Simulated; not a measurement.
# O on Pb(100): change of the work function, part 2 of 4

Wanted: Δφ(θ) for O/Pb(100), starting from the top site.

Plane-wave DFT, PBEsol, built-in PAW (the session's first sound run).

So far, work function, upper face (eV): step 2 (the clean slab) 3.90.

**3. Adsorbate added, k-mesh 5×5×1, coverage 0.25 ML**

System of this step: Pb16O (O/Pb(100)). The cell holds 17 atoms: 16 Pb and 1 O. Its edges and angles: a = 7.000 Å, b = 7.000 Å, c = 27.414 Å, α = 90.0°, β = 90.0°, γ = 90.0°. Vacuum lies along c.

The clean slab as it ended is repeated in the plane and the adsorbate is set on one face; the cell's size fixes the coverage, and the k-mesh shrinks with it to keep the sampling density about even. Adsorbate and upper layers relax, since the dipole depends on the height.

input.yaml

```yaml
crystal:
  lattice:
    - [7.0003571338, 0.0, 0.0]
    - [0.0, 7.0003571338, 0.0]
    - [0.0, 0.0, 27.4140343358]
  atoms:
    - { symbol: Pb, position: [0.25, 0.25, 0.3282989979] }
    - { symbol: Pb, position: [0.0, 0.0, 0.4185812222] }
    - { symbol: Pb, position: [0.25, 0.25, 0.5117176276] }
    - { symbol: Pb, position: [0.0, 0.0, 0.5943683493] }
    - { symbol: Pb, position: [0.25, 0.75, 0.3282989979] }
    - { symbol: Pb, position: [0.0, 0.5, 0.4185812222] }
    - { symbol: Pb, position: [0.25, 0.75, 0.5117176276] }
    - { symbol: Pb, position: [0.0, 0.5, 0.5943683493] }
    - { symbol: Pb, position: [0.75, 0.25, 0.3282989979] }
    - { symbol: Pb, position: [0.5, 0.0, 0.4185812222] }
    - { symbol: Pb, position: [0.75, 0.25, 0.5117176276] }
    - { symbol: Pb, position: [0.5, 0.0, 0.5943683493] }
    - { symbol: Pb, position: [0.75, 0.75, 0.3282989979] }
    - { symbol: Pb, position: [0.5, 0.5, 0.4185812222] }
    - { symbol: Pb, position: [0.75, 0.75, 0.5117176276] }
    - { symbol: Pb, position: [0.5, 0.5, 0.5943683493] }
    - { symbol: O, position: [0.0, 0.0, 0.6717010021] }
kpoints:
  mp_grid: { grid: [5, 5, 1] }
hamiltonian:
  xc: pbesol
scf:
  occupations: { method: fermi_dirac, width: 0.1 }
  convergence: { dr2_threshold: 1.0e-08 }
efield:
  axis: 3
  dipole_correction: true
  ramp_position: 0.97
  ramp_width: 0.06
relax:
  f_tol: 0.02
  max_steps: 60
  constraints: [{ sites: [0, 1, 4, 5, 8, 9, 12, 13] }]
output:
  bader: true
  dos: { projected: true, e_range: [-8, 4] }
  write_potential: true
  write_density: true
  volumetric_format: npy
  elf: true
```

Started as:

```bash
> dft run input.yaml --threads 4 --pin off --max-ram 12288MiB --backend cpu --events-out ev --progress --plain --runs-dir out
```

Numbers of over 12 decimals in the logs are rounded to 6 here.

The log of the run:

```text
[...]
Crystal: 17 atoms, lattice volume = 1343.425 Å³
Basis set: ecut = 420 eV, 26311 PW (Γ), exchange–correlation on 96×96×384 points (8 copies of the dense FFT grid, shifted against one another)
Bands: 138, of which v1, the nominal top of the filled ones, is band 115 counted from 1 (114 counted from 0)
Symmetry: 8 space group operations
[...]
k-points: 6 of 25
[...]
SCF iter   1: F=—  HF=-188634.472624 eV  |F-HF|=—  |Δ(HF+E_count)|=         —  Δρ=2.06e-3  dr2=1.65e-1  ethr=1.77e-3  p=-0.581 e·Å  D=-7.83e-2 V/Å  ΔV_dip=2.15 eV  dr2_dipole=6.05e-3  V_vac-E_F(+/−)=5.96/3.81 eV  ⟨swp⟩=8.5  Hψ=4048  notcnv=0  defer=5
[...]
SCF iter   9: F=-188634.453654 eV  HF=-188634.453654 eV  |F-HF|=3.11e-9  |Δ(HF+E_count)|=   2.61e-8  Δρ=2.77e-7  dr2=1.57e-9  ethr=4.35e-12  p=-0.551 e·Å  D=-7.42e-2 V/Å  ΔV_dip=2.03 eV  dr2_dipole=8.59e-12  V_vac-E_F(+/−)=5.94/3.91 eV  ⟨swp⟩=16.3  Hψ=7152  notcnv=0
SCF 1 converged in 9 iterations: F = -188634.453654 eV  dr2 = 1.57e-9
[...]
relax step   1: F+E_penalty+E_count = -188634.45365424 eV  Δ(F+E_penalty+E_count) = +0.000e0 eV  max|allowed force component| = 2.234e0 eV/Å  Δτ_max = 0.0000 Å  (9 SCF iters, accepted)
[...]
SCF iter   9: F=-188634.647779 eV  HF=-188634.647779 eV  |F-HF|=5.94e-9  |Δ(HF+E_count)|=   2.47e-8  Δρ=1.52e-7  dr2=4.80e-10  ethr=4.35e-12  p=-0.477 e·Å  D=-6.43e-2 V/Å  ΔV_dip=1.76 eV  dr2_dipole=6.59e-11  V_vac-E_F(+/−)=5.66/3.90 eV  ⟨swp⟩=14.5  Hψ=6518  notcnv=0
SCF 2 converged in 9 iterations: F = -188634.647779 eV  dr2 = 4.80e-10
[...]
relax step   2: F+E_penalty+E_count = -188634.64777943 eV  Δ(F+E_penalty+E_count) = -1.941e-1 eV  max|allowed force component| = 6.034e-1 eV/Å  Δτ_max = 0.1310 Å  (9 SCF iters, accepted)
SCF iter   1: F=—  HF=-188634.657806 eV  |F-HF|=—  |Δ(HF+E_count)|=         —  Δρ=9.22e-4  dr2=9.85e-3  ethr=7.84e-5  p=-0.477 e·Å  D=-6.43e-2 V/Å  ΔV_dip=1.76 eV  dr2_dipole=2.50e-5  V_vac-E_F(+/−)=5.66/3.90 eV  ⟨swp⟩=3.0  Hψ=1973  notcnv=0  defer=12
[...]
SCF iter   7: F=-188634.656679 eV  HF=-188634.656679 eV  |F-HF|=1.27e-8  |Δ(HF+E_count)|=   2.83e-8  Δρ=2.84e-7  dr2=1.45e-9  ethr=4.35e-12  p=-0.494 e·Å  D=-6.66e-2 V/Å  ΔV_dip=1.83 eV  dr2_dipole=2.25e-12  V_vac-E_F(+/−)=5.72/3.90 eV  ⟨swp⟩=14.5  Hψ=7063  notcnv=0
SCF 3 converged in 7 iterations: F = -188634.656679 eV  dr2 = 1.45e-9
relax step   3: F+E_penalty+E_count = -188634.65667923 eV  Δ(F+E_penalty+E_count) = -8.900e-3 eV  max|allowed force component| = 5.029e-2 eV/Å  Δτ_max = 0.0254 Å  (7 SCF iters, accepted)
SCF iter   1: F=—  HF=-188634.656266 eV  |F-HF|=—  |Δ(HF+E_count)|=         —  Δρ=6.57e-5  dr2=6.81e-5  ethr=7.89e-7  p=-0.494 e·Å  D=-6.66e-2 V/Å  ΔV_dip=1.83 eV  dr2_dipole=1.36e-5  V_vac-E_F(+/−)=5.72/3.90 eV  ⟨swp⟩=3.0  Hψ=1771  notcnv=0  defer=1
[...]
SCF iter   6: F=-188634.656785 eV  HF=-188634.656785 eV  |F-HF|=8.88e-9  |Δ(HF+E_count)|=   2.80e-8  Δρ=2.10e-7  dr2=7.93e-10  ethr=4.35e-12  p=-0.495 e·Å  D=-6.67e-2 V/Å  ΔV_dip=1.83 eV  dr2_dipole=3.46e-11  V_vac-E_F(+/−)=5.73/3.90 eV  ⟨swp⟩=12.0  Hψ=6395  notcnv=0
SCF 4 converged in 6 iterations: F = -188634.656785 eV  dr2 = 7.93e-10
relax step   4: F+E_penalty+E_count = -188634.65678480 eV  Δ(F+E_penalty+E_count) = -1.056e-4 eV  max|allowed force component| = 1.074e-2 eV/Å  Δτ_max = 0.0030 Å  (6 SCF iters, accepted)
NSCF: frozen V_eff on 6 k-points
[...]
WARN: The output density's exchange-correlation potential varies sharply where the density is thin. Do not read a vacuum level from v_tot or v_xc, or from such a field of the output density. On a cell that repeats whose density bears no net charge and no dipole along the vacuum's axis use v_es (v_loc + v_h of the components); under efield.dipole_correction with no amplitude use v_es + v_field, which holds any externa [...]
SCF converged after 6 iterations
Free energy (F): -188634.656785 eV
[...]
Internal energy: -188634.348743 eV  (E = F + TS)
E sigma→0 (E₀):  -188634.502764 eV
Entropy (-TS):   -0.308042 eV (-18.120 meV/atom)
Fermi energy:    0.838960 eV
Dipole field:    D = -0.066658 V/Å  (p = -0.494882 e·Å, saw-weighted, corrected)
Work function:   Φ+ = 5.7266 eV   Φ− = 3.8993 eV
[...]
--- Forces (eV/Å), atoms counted from 1 ---
  atom   1  Pb     0.02647865     0.02647865     0.36096714
  atom   2  Pb     0.00000000     0.00000000    -0.27551246
  atom   3  Pb     0.00044463     0.00044463    -0.00082139
  atom   4  Pb    -0.00000000     0.00000000     0.01074114
  atom   5  Pb     0.02647865    -0.02647865     0.36096714
  atom   6  Pb     0.00000000     0.00000000    -0.42817036
  atom   7  Pb     0.00044463    -0.00044463    -0.00082139
  atom   8  Pb    -0.00000000     0.00000000    -0.00280677
  atom   9  Pb    -0.02647865     0.02647865     0.36096714
  atom  10  Pb     0.00000000     0.00000000    -0.42817036
  atom  11  Pb    -0.00044463     0.00044463    -0.00082139
  atom  12  Pb     0.00000000     0.00000000    -0.00280677
  atom  13  Pb    -0.02647865    -0.02647865     0.36096714
  atom  14  Pb     0.00000000     0.00000000    -0.31087652
  atom  15  Pb    -0.00044463    -0.00044463    -0.00082139
  atom  16  Pb    -0.00000000     0.00000000     0.00138228
  atom  17  O      0.00000000     0.00000000    -0.00435481
  max |Σ_I F_I| component: 8.37e-6 eV/Å
--- Band table (eV; the first three rows and the last of 6) ---
  k-point 0: bands = [... 111 lower, -0.0941, -0.0863, 0.7630, 0.8269, 0.8269, 1.6186, 1.7379, 2.1352, ... 19 higher]
  k-point 1: bands = [... 111 lower, 0.0423, 0.1613, 0.5898, 0.6917, 0.8688, 1.3923, 1.8185, 1.8703, ... 19 higher]
  k-point 2: bands = [... 111 lower, 0.1562, 0.2272, 0.4724, 0.7569, 1.5092, 1.5391, 1.6427, 1.7364, ... 19 higher]
  k-point 5: bands = [... 111 lower, 0.3440, 0.4325, 0.5947, 0.6351, 0.7824, 0.9465, 1.1025, 1.2466, ... 19 higher]
--- Relaxed structure (4 steps of the walk, 4 accepted, 0 SCFs on fresh bases) ---
  F+E_penalty+E_count = -188634.65678480 eV   max|allowed force component| = 1.074e-2 eV/Å
  atoms:
    - { symbol: Pb, position: [0.25, 0.25, 0.3282989979] }
    - { symbol: Pb, position: [0.0, 0.0, 0.4185812222] }
    - { symbol: Pb, position: [0.253812, 0.253812, 0.511260] }
    - { symbol: Pb, position: [0, 0.0, 0.595849] }
    - { symbol: Pb, position: [0.25, 0.75, 0.3282989979] }
    - { symbol: Pb, position: [0.0, 0.5, 0.4185812222] }
    - { symbol: Pb, position: [0.253812, 0.746188, 0.511260] }
    - { symbol: Pb, position: [0, 0.5, 0.595989] }
    - { symbol: Pb, position: [0.75, 0.25, 0.3282989979] }
    - { symbol: Pb, position: [0.5, 0.0, 0.4185812222] }
    - { symbol: Pb, position: [0.746188, 0.253812, 0.511260] }
    - { symbol: Pb, position: [0.5, 0.0, 0.595989] }
    - { symbol: Pb, position: [0.75, 0.75, 0.3282989979] }
    - { symbol: Pb, position: [0.5, 0.5, 0.4185812222] }
    - { symbol: Pb, position: [0.746188, 0.746188, 0.511260] }
    - { symbol: Pb, position: [0.5, 0.5, 0.595287] }
    - { symbol: O, position: [0, 0.0, 0.667887] }
--- Bader charges: 17 sites ---
  site symbol  charge [e]  shift [e]
     0     Pb      0.0015     0.0000
     1     Pb      0.0173     0.0000
     2     Pb     -0.0142     0.0000
     3     Pb      0.4928     0.0027
     4     Pb      0.0015     0.0000
     5     Pb      0.0179     0.0000
     6     Pb     -0.0142     0.0000
     7     Pb      0.1643     0.0000
     8     Pb      0.0015     0.0000
     9     Pb      0.0179     0.0000
    10     Pb     -0.0142     0.0000
    11     Pb      0.1643     0.0000
    12     Pb      0.0015     0.0000
    13     Pb     -0.0226     0.0000
    14     Pb     -0.0142     0.0000
    15     Pb      0.0642     0.0000
    16      O     -0.8650     0.0027
  estimated error of the sums over rays = 4.6e-4 e
```

Wall time 2.2 min (4 threads of Arm Neoverse V2, shared host); peak memory 3.9 GiB; 8.9 min of CPU time.

Step by step:

```tsv
step	energy less that of the first step (eV)	largest force component (eV/Å)
1	0.0000	2.2339
2	-0.1941	0.6034
3	-0.2030	0.0503
4	-0.2031	0.0107
```

The run keeps the 8 symmetry operations that it works with, so distortions that break them were not tested.

The atoms that moved most (Å):

```tsv
atom	dx	dy	dz	length
O17	0.000	0.000	-0.105	0.105
Pb8	0.000	0.000	0.044	0.044
Pb12	0.000	0.000	0.044	0.044
Pb4	0.000	0.000	0.041	0.041
Pb15	-0.027	-0.027	-0.013	0.040
Pb7	0.027	-0.027	-0.013	0.040
Pb11	-0.027	0.027	-0.013	0.040
Pb3	0.027	0.027	-0.013	0.040
```

The relaxed structure:

```xyz
17
Lattice="7.0004 0.0000 0.0000 0.0000 7.0004 0.0000 0.0000 0.0000 27.4140" Properties=species:S:1:pos:R:3
Pb    1.7501    1.7501    9.0000
Pb    0.0000    0.0000   11.4750
Pb    1.7768    1.7768   14.0157
Pb    0.0000    0.0000   16.3346
Pb    1.7501    5.2503    9.0000
Pb    0.0000    3.5002   11.4750
Pb    1.7768    5.2236   14.0157
Pb    0.0000    3.5002   16.3385
Pb    5.2503    1.7501    9.0000
Pb    3.5002    0.0000   11.4750
Pb    5.2236    1.7768   14.0157
Pb    3.5002    0.0000   16.3385
Pb    5.2503    5.2503    9.0000
Pb    3.5002    3.5002   11.4750
Pb    5.2236    5.2236   14.0157
Pb    3.5002    3.5002   16.3192
O     0.0000    0.0000   18.3095
```

This step gave:

```yaml
energy_at_zero_smearing: -188634.5028 eV
work_function_upper_face: 5.727 eV
work_function_lower_face: 3.899 eV
dipole_along_the_normal: -0.4949 e·Å
step_between_the_vacuum_levels: 1.827 eV
```

Running mean over 2.475 Å of the planar mean; the ramp of the sawtooth is left out. Electron's electrostatic potential energy less the Fermi level against z:

```tsv
z (Å)	electron's electrostatic potential energy less the Fermi level (eV)
4	3.90
5	3.89
6	3.80
7	2.76
8	-2.10
9	-5.12
10	-5.31
11	-5.32
12	-5.16
13	-5.03
14	-5.43
15	-6.17
16	-5.64
17	-3.60
18	1.90
19	4.76
20	5.61
21	5.72
22	5.73
23	5.73
24	5.73
```

The density of states has structure finer than the step of the table below, so its rows give means over 0.25 eV, whole bins alone (the curve runs from -8 to 1.98 eV). Peaks (eV: height): -7.820: 21.0, -7.520: 20.4, -7.370: 20.7, -2.020: 25.1, -0.240: 39.8, 1.080: 21.9, 1.590: 24.4.

Table of density of states by energy, zero at the Fermi level; means over each step:

energy (eV), density of states (states/eV a cell) and a bar:
```
    -7.75       12.0 #####################
    -7.50        9.8 #################
    -7.25       13.5 #######################
    -7.00       13.4 #######################
    -6.75        9.3 ################
    -6.50        2.0 ###
    -6.25        0.0 
    -6.00        0.0 
    -5.75        0.0 
    -5.50        0.0 
    -5.25        0.0 
    -5.00        0.0 
    -4.75        0.0 
    -4.50        0.0 
    -4.25        0.0 
    -4.00        0.0 
    -3.75        0.0 
    -3.50        3.1 #####
    -3.25        4.6 ########
    -3.00        6.6 ###########
    -2.75        6.2 ###########
    -2.50       12.3 #####################
    -2.25       13.5 ########################
    -2.00       17.3 ##############################
    -1.75       13.6 ########################
    -1.50        9.9 #################
    -1.25       10.3 ##################
    -1.00        9.9 #################
    -0.75       12.8 ######################
    -0.50        6.2 ###########
    -0.25       11.1 ###################
     0.00        9.9 #################
     0.25        6.7 ############
     0.50        7.0 ############
     0.75       12.6 ######################
     1.00       11.0 ###################
     1.25       12.8 ######################
     1.50       14.2 #########################
     1.75       14.9 ##########################
```

Projected DOS per atom over height of the atomic layer and energy from the Fermi level. Layers: Pb4 Pb4 Pb4 Pb4 O from below.

Ten even steps from '_' (0.00 states/eV) to '@' (2.50 states/eV), each cell a mean:
```
----::--..
--::::--..
--::..::__
::........
::....::--
::....::++
::......@@
::::....@@
==--::--++
::----::==
__..::..::
__......__
__________
__________
__________
__________
__________
__________
__________
::::::::..
::::--::__
--::..::__
```
Columns: height of the atomic layer (Å) from 9 to 18.3 (not evenly spaced); rows upwards: energy from the Fermi level (eV) from -7.96 to 1.95.

ELF in the ca plane at fractional y = 0.000, with atoms of Pb and O within 0.2 Å of it. It is the smooth field of the valence electrons, not physical close to the nuclei.

Ten even steps from '0' (0.00) to '9' (0.83), each cell a mean:
```
12244101443210135520023787995200000000000000
12234434443111124543343699974100000000000000
22233444432111113444432467752100000000000000
22223333321122222333321123321000000000000000
22222222211122222222211000000000000000000000
22233333321122223333332100000000000000000000
22233444432112223344444320000000000000000000
22234433443111223343345542000000000000000000
12344100343111123420035553100000000000000000
12344100343211123420025553100000000000000000
12234312443111223431145552000000000000000000
22234444442112223344455431000000000000000000
22233344322112223334443210000000000000000000
22222222221122222233221000000000000000000000
22222222221122222233221112210000000000000000
22233344322111122344332246532000000000000000
22234444442111123444443589863100000000000000
12234312443210125531133699985200000000000000
11344100344210135510013765996200000000000000
```
Columns run along c (16.0 Å, from fractional 0.34 to 0.92 of the cell), rows up along a (7.0 Å). Atoms in or near the plane, at fractional coordinates: Pb at (0.42, 0.00), Pb at (0.60, 0.00), Pb at (0.42, 0.50), Pb at (0.60, 0.50), O at (0.67, 0.00).

Electrostatic potential energy in the ca plane at fractional y = 0.000, with atoms of Pb and O within 0.2 Å of it. With pseudopotentials it is smooth inside the atoms' cores, unlike the true potential.

Ten even steps from '0' (-41 eV) to '9' (7 eV), each cell a mean:
```
99872021058999998302204610389999999999999999
99985100378999998610026875899999999999999999
99988655789999998865578999999999999999999999
99998888899999999888889999999999999999999999
99999888999998899988889999999999999999999999
99998888899999999888889999999999999999999999
99987645789999998864568999999999999999999999
99985100378999998610026899999999999999999999
99871021058999987302104899999999999999999999
99861132058999987203203799999999999999999999
99873000168999998400005899999999999999999999
99986312588999998742247899999999999999999999
99998777889999999887788999999999999999999999
99999888899998999988889999999999999999999999
99999888899998999988889999999999999999999999
99998777889999999887788999999999999999999999
99986312588999998741247998999999999999999999
99873010168999998500005732599999999999999999
99861132058999997303303400189999999999999999
```
Columns run along c (16.0 Å, from fractional 0.34 to 0.92 of the cell; values clipped at the 3rd and 97th percentile), rows up along a (7.0 Å). Atoms in or near the plane, at fractional coordinates: Pb at (0.42, 0.00), Pb at (0.60, 0.00), Pb at (0.42, 0.50), Pb at (0.60, 0.50), O at (0.67, 0.00).

Valence density in the ca plane at fractional y = 0.000, with atoms of Pb and O within 0.2 Å of it. It is the smooth field of the valence electrons, not physical close to the nuclei.

Values in units of 1e0 e/Å³, 10 rows by 16 columns, each cell a mean:
```
0.1 0.9 4.2 0.6 0.1 0.1 1.6 3.8 1.3 2.4 0.1 0.0 0.0 0.0 0.0 0.0
0.1 0.2 0.5 0.1 0.1 0.1 0.3 0.4 0.2 0.2 0.0 0.0 0.0 0.0 0.0 0.0
0.1 0.1 0.1 0.1 0.1 0.1 0.1 0.1 0.0 0.0 0.0 0.0 0.0 0.0 0.0 0.0
0.1 0.3 1.0 0.2 0.1 0.1 0.4 0.9 0.1 0.0 0.0 0.0 0.0 0.0 0.0 0.0
0.1 1.2 5.9 0.7 0.1 0.1 2.1 5.3 0.4 0.0 0.0 0.0 0.0 0.0 0.0 0.0
0.1 0.9 4.2 0.6 0.1 0.1 1.5 3.8 0.3 0.0 0.0 0.0 0.0 0.0 0.0 0.0
0.1 0.2 0.5 0.1 0.1 0.1 0.3 0.4 0.1 0.0 0.0 0.0 0.0 0.0 0.0 0.0
0.1 0.1 0.1 0.1 0.1 0.1 0.1 0.1 0.0 0.0 0.0 0.0 0.0 0.0 0.0 0.0
0.1 0.3 1.0 0.2 0.1 0.1 0.4 0.9 0.3 0.4 0.0 0.0 0.0 0.0 0.0 0.0
0.1 1.2 5.9 0.7 0.1 0.1 2.1 5.3 1.7 3.5 0.1 0.0 0.0 0.0 0.0 0.0
```
Columns run along c (16.0 Å, from fractional 0.34 to 0.92 of the cell), rows up along a (7.0 Å). Atoms in or near the plane, at fractional coordinates: Pb at (0.42, 0.00), Pb at (0.60, 0.00), Pb at (0.42, 0.50), Pb at (0.60, 0.50), O at (0.67, 0.00).

The relaxation took 4 steps and lowered the energy by 0.20 eV; the largest force on the free atoms ends at 0.011 eV/Å.

By hand: a sheet of dipoles makes a step −p/(ε₀A) in the electron's potential. With e/ε₀ = 180.95 V·Å, p = -0.4949 e·Å and A = 49.01 Å², that is −180.95 × (-0.4949) / 49.01 = +1.827 eV, and the two vacuum levels of the run differ by +1.827 eV.

The covered face has 5.73 eV, +1.82 eV against the clean one; the bare back face has moved by +0.03 eV, a measure of how thin the slab is.

(Continued in part 3 of 4.)

[Logs are printed without paths, hosts, clocks, repeated set-up lines and the standing remarks that a program may print on its own settings, such as how far it seeks lower states.]

[Hosts, paths, dates, database ids (printed as entryN), source tags and the programs' standing remarks are cut or masked in the printed files.]

[Maps of the electrostatic potential energy from the program leave out the sawtooth potential of an applied field or a dipole correction, so their vacuum need not be flat; planar profiles and work functions include it.]

[The density of states shown here was stored with 400 of the rows of the run's finer table, so its peaks can read low, often by over a quarter, or be missed, and its means over a window can be off by a tenth or more.]
